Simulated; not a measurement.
# ScBr3 (model cell, started as ReO3 type): phonons and vibrational spectra, part 3 of 3

How does ScBr3 (model cell, started as ReO3 type) vibrate, and is this structure a minimum?

DFT PBE, scalar-relativistic, plane waves, PAW.

So far. Step 3 (Relaxing to small forces for the phonons): The forces vanish by symmetry and the pressure is 0.003 GPa, within the tolerances set. The cell now holds 37.28 Å³/atom. Step 4 (Zone-centre response): Before it was imposed, the acoustic sum rule was missed by 9.7e-5 eV/Å² and the charge sum rule by 3.7e-4 e. Small misses are needed for a sound result but don't prove that mesh and cutoff are converged. The lowest optical mode is real, 44.5 cm⁻¹. The relaxed cell has a = 5.303 Å (conventional setting).

The structure was built from a prototype and need not be the compound's stable phase.

## (5) Phonons on a q mesh (continued)

Interpolated from a 2×2×2 q mesh, with the LO-TO term (at Γ the limit along the path; where Γ stands inside the path, tables give the limit on arrival). Phonon branches along the path, in cm⁻¹:

```
    point  branch 1  branch 2  branch 3  branch 4  branch 9  branch 10  branch 11  branch 12
        Γ         0         0         0        44        91        149        149        280
  halfway        24        24        46        48       131        147        147        266
        X        31        31        47        54       146        146        188        237
  halfway         9        44        46        53       145        158        216        236
        M       -33        54        54        55       143        200        240        240
  halfway        22        37        44        50       140        146        160        258
        Γ         0         0         0        44        91        149        149        280
  halfway        22        22        25        66       146        169        169        253
        R       -33       -33       -33        82       211        245        245        245
  halfway        -3        16        23        66       160        178        227        238
        X        31        31        47        54       146        146        188        237
jump to R       -33       -33       -33        82       211        245        245        245
  halfway       -33        11        11        75       173        217        242        242
        M       -33        54        54        55       143        200        240        240
```

Tetrahedra on a 12×12×12 mesh, mean over bins of 5 cm-1. Interpolated from a 2×2×2 q mesh. Table of phonon density of states by wavenumber; read off at these points:

```csv
wavenumber (cm⁻¹),phonon density of states (1/cm⁻¹/cell)
-32,0.0155
-22,0.0233
-18,0.0132
-8,0.0106
2,0.0118
8,0.0130
18,0.0311
28,0.0842
32,0.0945
42,0.0981
52,0.104
58,0.107
68,0.0967
78,0.107
82,0.0445
92,0.0133
102,0.0157
108,0.0204
118,0.0311
122,0.116
128,0.0385
138,0.0225
142,0.0827
148,0.107
152,0.0325
162,0.0222
168,0.0206
178,0.0193
188,0.0214
192,0.0220
202,0.0196
212,0.016
218,0.0153
228,0.0147
238,0.0416
242,0.0758
252,0.0226
262,0.0109
268,0.00776
278,0.0016
```

The partial phonon density of states has structure finer than the step of the table below, so its rows give means over 10 cm⁻¹, whole bins alone (the curve runs from -42 to 297 cm⁻¹). Peaks (cm⁻¹: height): Br -27.1: 0.0336, 28.3: 0.124, 41.0: 0.105, 53.8: 0.102, 77.2: 0.0987, 124.1: 0.0949, 145.4: 0.0807; Sc 55.9: 0.0145, 79.4: 0.0320, 113.4: 0.0222, 147.5: 0.0369, 239.1: 0.0597.

Phonopy on the run's constants, 11x11x11 mesh, Gaussian sigma 2.4 cm-1. Interpolated from a 2×2×2 q mesh. The partial phonon density of states by wavenumber; means over each step; values in 1/cm⁻¹/cell:

```csv
wavenumber (cm⁻¹),Br,Sc
-30,0.0228,0
-20,0.0159,0
-10,0.0157,8.0e-7
0,0.00585,3.8e-5
10,0.0196,2.2e-4
20,0.0275,5.7e-4
30,0.0925,0.00132
40,0.0869,0.00172
50,0.0910,0.00970
60,0.0854,0.0106
70,0.0835,0.00864
80,0.0705,0.0241
90,0.00313,0.00195
100,0.00160,0.00105
110,0.0211,0.0117
120,0.0591,0.00699
130,0.0316,0.00144
140,0.0412,0.0159
150,0.0433,0.0261
160,0.00799,0.0106
170,0.00828,0.0134
180,0.00771,0.0110
190,0.0108,0.00930
200,0.0111,0.0109
210,0.00592,0.0100
220,0.00405,0.0111
230,0.00237,0.0152
240,0.00541,0.0472
250,0.00895,0.0251
260,0.00470,0.00879
270,0.00234,0.00411
280,5.2e-4,9.0e-4
290,9.0e-7,1.8e-6
```

Symmetry leaves 4 wavevectors to solve. The lowest mode among them, the acoustic zeros apart, lies at q = (0, -0.5, -0.5) and is imaginary, 33.2i cm⁻¹, so the energy falls along it.

## (6) Another isotope

An isotope changes the mass and not the force constants, so no new electronic calculation is needed; the shifts show which modes move this element.

The same force constants with the mass of Br changed from 79.904 to 80.916 u (phonopy, no LO-TO term). Both lists are sorted by frequency; levels can cross, so a row need not hold one and the same mode. Modes under 3 cm⁻¹ are left out. Isotope shifts, by row, the first 40 of 45 rows:

```csv
q,rank,natural mass (cm⁻¹),changed mass (cm⁻¹)
0 0 0,4,44.54,44.26
0 0 0,5,44.54,44.26
0 0 0,6,44.54,44.26
0 0 0,7,45.22,45.11
0 0 0,8,45.22,45.11
0 0 0,9,45.22,45.11
0 0 0,10,148.7,148
0 0 0,11,148.7,148
0 0 0,12,148.7,148
0 0 -0.5,1,31.33,31.15
0 0 -0.5,2,31.33,31.15
0 0 -0.5,3,47.26,46.97
0 0 -0.5,4,54.42,54.31
0 0 -0.5,5,54.42,54.31
0 0 -0.5,6,55.45,55.11
0 0 -0.5,7,55.45,55.11
0 0 -0.5,8,58.94,58.57
0 0 -0.5,9,146,145.3
0 0 -0.5,10,146,145.3
0 0 -0.5,11,187.5,186.4
0 0 -0.5,12,236.6,236.6
0 -0.5 -0.5,1,-33.23,-33.02
0 -0.5 -0.5,2,53.48,53.14
0 -0.5 -0.5,3,53.48,53.14
0 -0.5 -0.5,4,55.33,54.98
0 -0.5 -0.5,5,55.33,54.98
0 -0.5 -0.5,6,62.47,62.37
0 -0.5 -0.5,7,82.04,81.52
0 -0.5 -0.5,8,123.9,123.2
0 -0.5 -0.5,9,143.2,142.5
0 -0.5 -0.5,10,200.5,199.2
0 -0.5 -0.5,11,239.7,239.7
0 -0.5 -0.5,12,239.7,239.7
-0.5 -0.5 -0.5,1,-33.19,-32.98
-0.5 -0.5 -0.5,2,-33.19,-32.98
-0.5 -0.5 -0.5,3,-33.19,-32.98
-0.5 -0.5 -0.5,4,81.85,81.34
-0.5 -0.5 -0.5,5,81.85,81.34
-0.5 -0.5 -0.5,6,81.85,81.34
-0.5 -0.5 -0.5,7,119.2,118.5
```

A mode of this element alone would shift by -0.63 %. The highest zone-centre frequency without the field goes from 148.7 to 148.0 cm⁻¹ (-0.5 %). The product of the frequency ratios over all optical modes at Γ is 0.960; the product rule, (m/m′)^(3k/2) (M′/M)^(3/2) with k = 3 such atoms and M the mass of the cell, gives 0.960.

## (7) Results

```
space group after relaxation (within 0.01 Å)            : Pm-3m
volume per atom                                         : 37.3 Å³
gap on the k-mesh                                       : 1.90 eV
highest optical mode at the zone centre (no LO-TO term) : 149 cm⁻¹
top of the zone-centre spectrum with the field          : 280 cm⁻¹
lowest optical zone-centre mode                         : 44.5 cm⁻¹
mean high-frequency dielectric constant                 : 4.34
mean static dielectric constant                         : 62.2
largest Born charge (third of the trace)                : 5.18 e
lowest mode on the q mesh (acoustic modes at Γ apart)   : -33.2 cm⁻¹
highest frequency on the path or at a solved wavevector : 280 cm⁻¹
imaginary modes on the 2×2×2 q mesh                     : yes
```

Modes are clearly imaginary (beyond 10i cm⁻¹) at 2 of the 4 irreducible wavevectors, most at q = (0, -0.5, -0.5) (33.2i cm⁻¹), so this structure is not a minimum of the energy. Without the field, the optical modes at Γ span 45 to 149 cm⁻¹. The highest mode in this list at Γ, 148.7 cm⁻¹, is mostly motion of Br (79 % of the kinetic energy). With the macroscopic field of the longitudinal modes the top of the zone-centre spectrum lies at 280 cm⁻¹, against 149 cm⁻¹ without it. Lattice motion raises the mean dielectric constant from 4.340 to 62.18. The strongest infrared line is at 149 cm⁻¹. No mode is Raman active to first order. The starting cell was built on a prototype and not taken from a measurement, so the phase need not exist. These are harmonic frequencies at zero temperature: anharmonic shifts, linewidths and thermal expansion are left out.

Cost of the run (DFPT phonons, PBE, ScBr3, 4 atoms, k-mesh 6×6×6, cutoff 420 eV, q-mesh 2×2×2): 69 s of wall time on 4 threads of Arm Neoverse V2, shared host.

[Logs are printed without paths, hosts, clocks, repeated set-up lines and the standing remarks that a program may print on its own settings, such as how far it seeks lower states.]

[Hosts, paths, dates, database ids (printed as entryN), source tags and the programs' standing remarks are cut or masked in the printed files.]
